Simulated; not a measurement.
# Effective band structure of MoW5S12 (W on 83 % of the Mo sites, one arrangement), part 2 of 3

Aim: the bands of MoW5S12 (W on 83 % of the Mo sites, one arrangement) unfolded onto the small cell's zone, to see what the second element does to them. Spin–orbit coupling is left out of the bands unless a step names it.

DFT, r2SCAN, plane-wave PAW, default files, scalar-relativistic.

So far: The starting structure; Relaxing the atoms.

The structure was built from a prototype and need not be the compound's stable phase.

## 3. Unfolding onto the small cell

The supercell folds the bands of 6 small cells together. Projecting each state on the small cell's wave vectors undoes that and gives the initial-state part of what angle-resolved photoemission maps, without matrix elements.

The input, input.yaml:

```yaml
crystal:
  lattice:
    - [3.15825, -5.4702494631, 0.0]
    - [4.737375, -0.9117082439, -6.1616666666]
    - [3.15825, 3.6468329754, 6.1616666666]
  atoms:
    - { symbol: W, position: [0.4995721391, -3.56863e-05, 0.0002334685] }
    - { symbol: W, position: [0.0006900792, -0.0004545583, -0.0001628176] }
    - { symbol: W, position: [0.6665415825, 0.3342271681, 0.3344969148] }
    - { symbol: Mo, position: [0.1668116837, 0.3330446495, 0.3334166796] }
    - { symbol: W, position: [0.8331804885, 0.6661218494, 0.6663993388] }
    - { symbol: W, position: [0.3338777751, 0.6661319569, 0.6663840859] }
    - { symbol: S, position: [0.9872895595, 0.3036720776, 0.5575003723] }
    - { symbol: S, position: [0.4877936773, 0.3036817687, 0.5574925253] }
    - { symbol: S, position: [0.1543216905, 0.636322417, 0.890024598] }
    - { symbol: S, position: [0.6542548664, 0.6368623717, 0.8906853757] }
    - { symbol: S, position: [0.3209308075, 0.9696685709, 0.2234484264] }
    - { symbol: S, position: [0.8207413176, 0.9707474677, 0.2240821792] }
    - { symbol: S, position: [0.7902023531, 0.5852491976, 0.3321921787] }
    - { symbol: S, position: [0.2906518544, 0.5852435147, 0.3321692588] }
    - { symbol: S, position: [0.9572332305, 0.9178833924, 0.6648395815] }
    - { symbol: S, position: [0.457109483, 0.918510684, 0.6653568267] }
    - { symbol: S, position: [0.1238258172, 0.2512414663, -0.0017356672] }
    - { symbol: S, position: [0.6239715947, 0.2518816921, -0.0008233255] }
kpoints:
  mp_grid: { grid: [4, 4, 4] }
scf:
  occupations: { method: fermi_dirac, width: 0.02 }
  n_extra_bands: 17
hamiltonian:
  xc: r2scan
  pseudopotentials: { kind: paw }
output:
  forces: true
  stress: true
  efg: { contact_densities: true }
  dos:
    projected:
      site_lists:
        W: [0, 1, 2, 4, 5]
        Mo: [3]
        S: [6, 7, 8, 9, 10, 11, 12, 13, 14, 15, 16, 17]
    de: 0.05
    e_range: [-30, 12]
    method: { smearing: { sigma: 0.1, scheme: gaussian } }
  eigenstates:
    kpoints:
      - [0.0, 0.0, 0.0]
      - [0.0, 0.125, -0.125]
      - [0.0, 0.25, -0.25]
      - [0.0, 0.375, -0.375]
      - [0.0, 0.5, -0.5]
      - [-0.1274952, 0.4362524, -0.4681262]
      # [... 37 more points ...]
      - [-0.159369, -0.4203155, -0.2609465]
      - [-0.0796845, -0.46015775, -0.38047325]
    e_range: [-9.0, 7.0]
    unfold: { supercell_matrix: [[0, -2, 2], [1, -2, 0], [2, 0, -1]] }
```

Started as:

```console
$ dft run input.yaml --threads 8 --pin off --max-ram 12288MiB --backend cpu --events-out ev --progress --plain --runs-dir out
```

Numbers of over 12 decimals in the logs are rounded to 6 here.

The program printed:

```text
[...]
Mo, W: output.efg is read without spin–orbit coupling, which moves field gradients at and beside such atoms by some per cent and up to a factor of two; PAW files take it under magnetization.noncollinear and magnetization.spin_orbit
[...]
Crystal: 18 atoms, lattice volume = 319.355 Å³
Basis set: ecut = 500 eV, 8133 PW (Γ), exchange–correlation on 192×240×240 points (64 copies of the dense FFT grid, shifted against one another)
Bands: 95, of which v1, the nominal top of the filled ones, is band 78 counted from 1 (77 counted from 0)
Symmetry: 1 space group operations
[...]
k-points: 36 of 64 (time reversal used)
[...]
SCF iter   1: F=—  HF=-67839.870305 eV  |F-HF|=—  |Δ(HF+E_count)|=         —  Δρ=9.47e-3  dr2=3.69e-1  dr2_τ=4.96e-1  ethr=1.77e-3  ⟨swp⟩=6.7  Hψ=14207  notcnv=0  defer=8
[...]
SCF iter   9: F=-67840.274204 eV  HF=-67840.274204 eV  |F-HF|=2.18e-8  |Δ(HF+E_count)|=   5.22e-7  Δρ=3.41e-6  dr2=6.02e-8  dr2_τ=8.64e-9  ethr=6.41e-11  ⟨swp⟩=11.2  Hψ=16860  notcnv=0
SCF 1 converged in 9 iterations: F = -67840.274204 eV  dr2 = 6.02e-8
[...]
NSCF: frozen V_eff on 45 k-points
SCF converged after 9 iterations
Free energy (F): -67840.274204 eV
[...]
Internal energy: -67840.274204 eV  (E = F + TS)
E sigma→0 (E₀):  -67840.274204 eV
Fermi energy:    12.090652 eV
[...]
--- Forces (eV/Å), atoms counted from 1 ---
  atom   1  W      0.00138837     0.00200816    -0.00061468
  atom   2  W      0.00198061     0.00101085    -0.00046951
  atom   3  W     -0.00022751    -0.00020504    -0.00042372
  atom   4  Mo    -0.00617135    -0.00264874    -0.00054783
  atom   5  W      0.00110037     0.00039521    -0.00116321
  atom   6  W     -0.00008710    -0.00121102    -0.00112556
  atom   7  S      0.00052476     0.00105305    -0.00013188
  atom   8  S      0.00140959     0.00035149    -0.00020223
  atom   9  S      0.00048402     0.00067415     0.00080918
  atom  10  S     -0.00036860    -0.00069621     0.00073976
  atom  11  S     -0.00043511    -0.00107359     0.00112498
  atom  12  S     -0.00054103     0.00001350     0.00084352
  atom  13  S      0.00128441     0.00099671     0.00061017
  atom  14  S      0.00137910     0.00072469     0.00071449
  atom  15  S      0.00019624    -0.00020723    -0.00010491
  atom  16  S     -0.00078926    -0.00027421     0.00023863
  atom  17  S     -0.00140682    -0.00100429    -0.00058927
  atom  18  S      0.00027475     0.00007597     0.00029765
  max |Σ_I F_I| component: 1.65e-5 eV/Å
--- Stress (GPa, compression-positive) ---
        3.130367       0.003139       0.000222
        0.003139       3.126471       0.000275
        0.000222       0.000275       2.289940
  P = ⅓ Tr σ = 2.8489 GPa (28.489 kbar)
--- PAW observables at the nuclei: V_zz in 10²¹ V/m², potentials from the cell's mean, atoms counted from 1 ---
  atom   1  W  V_zz =   -17.742699   η = 0.1212   by run symmetry: allowed
            electrostatic potential = -14805.709962 V   contact ρ = 8817946.005492 e/Å³
  atom   2  W  V_zz =   -17.888678   η = 0.1294   by run symmetry: allowed
            electrostatic potential = -14805.709765 V   contact ρ = 8817945.910699 e/Å³
  atom   3  W  V_zz =   -18.018851   η = 0.0974   by run symmetry: allowed
            electrostatic potential = -14805.694633 V   contact ρ = 8817948.000006 e/Å³
  atom   4  Mo V_zz =    -6.790550   η = 0.0073   by run symmetry: allowed
            electrostatic potential = -6352.084995 V   contact ρ = 594829.319664 e/Å³
  atom   5  W  V_zz =   -17.676781   η = 0.1260   by run symmetry: allowed
            electrostatic potential = -14805.708558 V   contact ρ = 8817945.891705 e/Å³
  atom   6  W  V_zz =   -17.773993   η = 0.1286   by run symmetry: allowed
            electrostatic potential = -14805.704100 V   contact ρ = 8817945.582100 e/Å³
  atom   7  S  V_zz =    -4.777432   η = 0.1680   by run symmetry: allowed
            electrostatic potential = -1637.907330 V   contact ρ = 19741.024288 e/Å³
  atom   8  S  V_zz =    -4.784096   η = 0.1682   by run symmetry: allowed
            electrostatic potential = -1637.908984 V   contact ρ = 19741.017603 e/Å³
  atom   9  S  V_zz =    -4.614990   η = 0.0358   by run symmetry: allowed
            electrostatic potential = -1637.890939 V   contact ρ = 19740.857694 e/Å³
  atom  10  S  V_zz =    -4.499811   η = 0.0388   by run symmetry: allowed
            electrostatic potential = -1637.888507 V   contact ρ = 19740.873586 e/Å³
  atom  11  S  V_zz =    -4.835960   η = 0.1480   by run symmetry: allowed
            electrostatic potential = -1637.909086 V   contact ρ = 19741.008734 e/Å³
  atom  12  S  V_zz =    -4.732607   η = 0.0214   by run symmetry: allowed
            electrostatic potential = -1637.893051 V   contact ρ = 19740.842611 e/Å³
  atom  13  S  V_zz =    -4.967204   η = 0.1641   by run symmetry: allowed
            electrostatic potential = -1637.912486 V   contact ρ = 19740.986507 e/Å³
  atom  14  S  V_zz =    -4.966487   η = 0.1650   by run symmetry: allowed
            electrostatic potential = -1637.913600 V   contact ρ = 19740.986084 e/Å³
  atom  15  S  V_zz =    -4.781394   η = 0.0351   by run symmetry: allowed
            electrostatic potential = -1637.894285 V   contact ρ = 19740.818819 e/Å³
  atom  16  S  V_zz =    -4.669018   η = 0.0359   by run symmetry: allowed
            electrostatic potential = -1637.892596 V   contact ρ = 19740.837285 e/Å³
  atom  17  S  V_zz =    -5.036560   η = 0.1450   by run symmetry: allowed
            electrostatic potential = -1637.915381 V   contact ρ = 19740.965730 e/Å³
  atom  18  S  V_zz =    -4.903141   η = 0.0209   by run symmetry: allowed
            electrostatic potential = -1637.896184 V   contact ρ = 19740.798378 e/Å³
--- Band table (eV; the first three rows and the last of 36) ---
  k-point 0: bands = [... 74 lower, 9.8986, 10.1368, 10.1562, 10.2632, 13.3334, 13.5632, 13.5882, 13.6364, ... 13 higher]
  k-point 1: bands = [... 74 lower, 10.0165, 10.0651, 10.1487, 10.6350, 13.4202, 13.4714, 13.5802, 13.6809, ... 13 higher]
  k-point 2: bands = [... 74 lower, 10.1365, 10.1566, 10.5195, 10.5387, 13.3026, 13.3729, 13.5192, 13.6087, ... 13 higher]
  k-point 35: bands = [... 74 lower, 10.1554, 10.1907, 10.2388, 10.2561, 12.8711, 12.9172, 13.2320, 13.2661, ... 13 higher]
```

Wall time 61 s (8 threads of AMD EPYC 7B13 (Zen 3), shared host); peak memory 3.5 GiB.

This step gave:

| Quantity | Value |
| --- | --- |
| pressure | 2.849 GPa |
| gap on the k-mesh | 1.162 eV |
| zero of energy | valence-band maximum |
| share of occupied states in no projected shell | 0.0123 of the occupied states in the window |

A(k,E), total over k along the path and E. Zero: valence-band maximum.

Values in eV⁻¹, 12 rows by 16 columns, each cell a mean:
```
3.04 3.10 2.23 1.86 1.19 0.82 1.17 1.43 0.90 1.84 3.00 2.25 1.37 1.13 0.76 1.19
0.50 0.50 0.85 0.79 0.69 0.81 0.60 0.39 1.06 1.08 0.56 0.94 0.88 0.88 0.78 0.41
0.16 0.30 0.17 0.12 0.15 0.26 0.10 0.08 0.14 0.18 0.14 0.18 0.42 0.20 0.26 0.08
0.52 0.80 0.52 0.11 0.25 0.45 0.14 0.10 0.10 0.17 0.21 0.20 0.14 0.25 0.46 0.13
0.84 0.21 0.58 0.67 0.74 0.58 0.83 0.53 0.38 1.26 1.55 1.58 0.93 0.76 0.57 0.81
1.91 1.50 1.05 1.15 0.35 0.17 0.59 1.77 2.08 0.90 1.43 0.73 1.05 0.35 0.16 0.67
1.29 1.09 1.45 0.93 0.84 0.92 1.21 0.74 0.72 1.78 1.40 1.81 0.94 0.85 0.91 1.18
1.48 2.20 1.37 0.83 1.00 1.21 1.14 0.79 0.95 1.16 1.45 1.34 1.28 1.36 1.13 1.08
0.15 0.23 1.14 1.85 1.82 1.36 0.77 0.73 0.98 0.79 0.16 0.52 1.09 1.40 1.56 1.17
0.08 0.15 0.63 1.25 0.89 1.06 1.07 1.41 1.05 0.24 0.07 0.13 0.91 0.82 0.98 0.73
0.17 0.78 0.50 0.46 1.27 1.37 1.05 0.46 0.83 0.53 0.12 0.33 0.88 1.36 1.36 0.95
0.75 0.15 0.07 0.08 0.14 0.16 0.46 0.72 0.22 0.46 0.79 0.64 0.12 0.15 0.16 0.53
```
Columns: k along the path (Å⁻¹) from 0 to 5.65 (not evenly spaced); rows upwards: E (eV) from -8.13 to 2.89.

Peaks of A(k,E) at the labelled points: for each region the eleven nearest the zero at most, each over 6 % of that point's highest, and the highest may be left out; weight and spread sum the levels within three half widths or 0.3 eV, so near peaks share levels. Peaks of the spectral function, the first 40 of 65 rows:

```
point  weight on  E (eV)  A (1/eV)  weight near the peak  rms spread of levels (eV)
    Γ      total   -7.89     1.567                  0.99                      0.047
    Γ      total   -3.71     3.283                 1.994                       0.01
    Γ      total   -2.45      3.39                 1.999                      0.027
    Γ      total   -1.61     2.188                 1.997                      0.183
    Γ      total   -1.29     2.095                 1.996                      0.182
    Γ      total    2.33       3.9                 3.948                      0.187
    Γ      total    2.61     3.913                 3.971                      0.188
    T      total   -6.79     1.403                 0.988                      0.081
    T      total   -3.75     3.944                 2.994                      0.115
    T      total   -2.43     3.289                 1.997                      0.019
    T      total   -0.01     1.647                 0.987                          0
    T      total    2.45     5.683                 3.915                      0.084
  H_2      total   -6.77      1.92                 1.976                      0.247
  H_2      total   -6.29     1.845                 1.982                      0.252
  H_2      total   -5.37     1.943                 2.017                      0.283
  H_2      total   -4.83     2.002                 1.997                      0.284
  H_2      total   -4.23     1.882                 1.995                      0.299
  H_2      total   -3.19     1.706                 1.003                      0.027
  H_2      total   -0.75     1.626                 0.993                      0.012
  H_2      total    1.29      1.59                  0.98                      0.068
  H_2      total    2.69     1.418                  1.02                       0.16
  H_0      total   -6.77     1.938                 1.978                      0.241
  H_0      total   -6.31      1.84                  1.97                      0.242
  H_0      total   -5.37     1.941                 2.021                      0.281
  H_0      total   -4.83     2.009                 2.036                      0.296
  H_0      total   -4.23     1.873                 1.986                      0.299
  H_0      total   -3.19     1.707                 1.001                      0.019
  H_0      total   -0.75     1.626                 0.995                      0.027
  H_0      total    1.27     1.538                 0.999                      0.107
  H_0      total    2.69     1.377                 1.014                      0.145
    L      total   -7.57      1.57                 0.977                      0.049
    L      total   -6.07     1.821                 1.991                      0.288
    L      total   -5.51     1.837                 1.983                      0.288
    L      total   -4.37     1.703                 1.002                      0.031
    L      total   -2.69     1.797                 1.007                      0.054
    L      total   -1.87     2.658                 1.999                      0.106
    L      total    2.35     1.734                 2.014                      0.251
    L      total    2.61     1.839                 1.905                      0.218
  S_0      total   -6.77     1.907                 1.975                      0.251
  S_0      total   -6.29     1.822                 1.965                       0.25
```

Edge weights, by row:

```
state (among the solved points)  E (eV)   k1      k2      k3  weight
                    valence top       0  0.5     0.5     0.5   0.987
              conduction bottom    1.11    0  0.1703  0.8297   0.962
              conduction bottom    1.11    0  0.6703  0.8297   0.021
```

The DOS has structure finer than the step of the table below, so its rows give means over 1 eV, whole bins alone (the curve runs from -18.1 to 2.65 eV). Peaks (eV: height): total -13.8: 26.6, -4.3: 26.2, -3.1: 25.1, 2.1: 24.2; S 3p -5.3: 13.0, -4.3: 16.7, -3.1: 17.4, -2.8: 15.6; W 5d -4.3: 6.94, -3.1: 5.24, -1.7: 8.71, 2.1: 12.5; Mo 4d -4.3: 1.47, -3.1: 1.18, -1.7: 2.13, 2.0: 3.10; S 3s -13.8: 21.1.

* holds the states left over by the projection beside any projected weight of its own, shared among the starred shells. DOS against E, zero at the valence-band maximum; means over each step; 7 of 9 lines; values in states/eV/cell:

```
E (eV)    total     S 3p    W 5d    Mo 4d    S 3s    W 6p*     W 6s
   -17  0.00148        0       0        0  8.2e-4        0   5.2e-4
   -16     1.87   0.0697  0.0133  0.00238    1.10  0.00619    0.574
   -15     4.27    0.221   0.139   0.0240    3.02   0.0376    0.672
   -14     17.4    0.482    2.01    0.370    14.0    0.123    0.304
   -13    0.421  0.00400  0.0683   0.0171   0.330   7.5e-4   2.7e-4
   -12        0        0       0        0       0        0        0
   -11        0        0       0        0       0        0        0
   -10        0        0       0        0       0        0        0
    -9        0        0       0        0       0        0        0
    -8    0.526    0.329  0.0949   0.0202  0.0317  0.00638   0.0412
    -7     10.3     6.30    2.41    0.433   0.329    0.138    0.602
    -6     9.77     6.33    2.23    0.405   0.395    0.135    0.209
    -5     14.3     8.67    3.32    0.651   0.958    0.234    0.354
    -4     14.1     8.74    3.98    0.866   0.235    0.221   0.0440
    -3     16.5     11.5    3.38    0.774   0.410    0.314   0.0504
    -2     11.6     6.74    3.44    0.843   0.203    0.259   0.0802
    -1     6.45     2.00    3.38    0.753   0.110    0.130   0.0486
     0    0.348    0.122   0.161   0.0400  0.0181  0.00419  0.00155
     1     2.10    0.645   0.896    0.384  0.0390   0.0793   0.0401
     2     17.8     5.65    8.71     2.31   0.264    0.549    0.198
```

This run's widths, added to any smearing of the DOS itself: Gaussian 0.6 eV, Lorentzian 0.2 eV plus 0.08 an eV of depth. Table of intensity by binding energy, zero at the valence-band maximum; values in % of the maximum within 13 eV:

```
binding energy (eV)  21.2 eV  40.8 eV  100 eV  1486.7 eV  5950 eV
                 -1     2.49     2.48    2.25       2.78     2.69
                  0     8.79     8.79    6.13       9.17     9.10
                  1     63.7     64.3    34.8       63.5     64.7
                  2     75.0     71.7    68.5       77.3     71.6
                  3     83.9     77.2    98.6       89.4     77.7
                  4     81.5     77.1    81.0       85.4     78.1
                  5     72.9     69.0    80.6       81.8     76.3
                  6     56.2     52.9    63.3       62.7     58.3
                  7     44.9     42.4    49.6       50.1     47.7
                  8     11.2     10.9    13.7       13.8     13.3
                  9     3.67     4.04    5.17       5.78     5.88
                 10     1.96     2.78    3.85       4.85     5.25
                 11     1.26     2.86    4.35       6.13     6.97
                 12        -     4.61    7.51       11.4     13.4
                 13        -     13.4    22.1       35.2     41.6
                 14        -     26.8    47.9       75.6     90.0
                 15        -     12.7    26.9       41.0     50.2
                 16        -     5.16    12.0       18.0     22.9
                 17        -     2.30    4.97       7.48     9.38
                 18        -     1.28    2.54       3.78     4.64
```

Maxima picked by a test of local sharpness, so broad peaks and shoulders can be missing; peaks within 0.45 eV of a curve's cut are left out. Valence peaks, by row:

```
photon energy (eV)  binding energy (eV)  height (% of the maximum within 13 eV)  main shell  its share (%)
              21.2                6.428                                   58.42        W 5d           63.9
              21.2                4.278                                    85.4        W 5d          63.54
              21.2                3.078                                   84.26        W 5d          59.27
              21.2                1.528                                     100        W 5d          73.11
              40.8                13.88                                   27.12        W 5d           52.6
              40.8                6.428                                   55.17        W 5d          71.66
              40.8                4.278                                   80.65        W 5d          71.12
              40.8                3.078                                   77.81        W 5d          67.82
              40.8                1.528                                     100        W 5d          77.21
               100                13.98                                   48.05        S 3s          86.41
               100                4.328                                   87.68        S 3p          77.71
               100                2.878                                     100        S 3p          82.66
              1487                13.98                                   75.82        S 3s          78.14
              1487                6.378                                   64.15        W 5d          59.04
              1487                4.278                                   90.51        W 5d          60.81
              1487                3.028                                   89.65        W 5d          56.01
              1487                1.528                                     100        W 5d          74.09
              5950                13.98                                   90.25        S 3s           78.8
              5950                6.428                                   60.25        W 5d          74.28
              5950                4.328                                   82.71        W 5d          78.19
              5950                3.078                                   78.32        W 5d          76.27
              5950                1.528                                     100        W 5d          87.41
```

(Part 2 of 3 ends here.)

[Logs are printed without paths, hosts, clocks, repeated set-up lines and the standing remarks that a program may print on its own settings, such as how far it seeks lower states.]

[Hosts, paths, dates, database ids (printed as entryN), source tags and the programs' standing remarks are cut or masked in the printed files.]

[Maps of the electrostatic potential energy from the program leave out the sawtooth potential of an applied field or a dipole correction, so their vacuum need not be flat; work functions include it.]
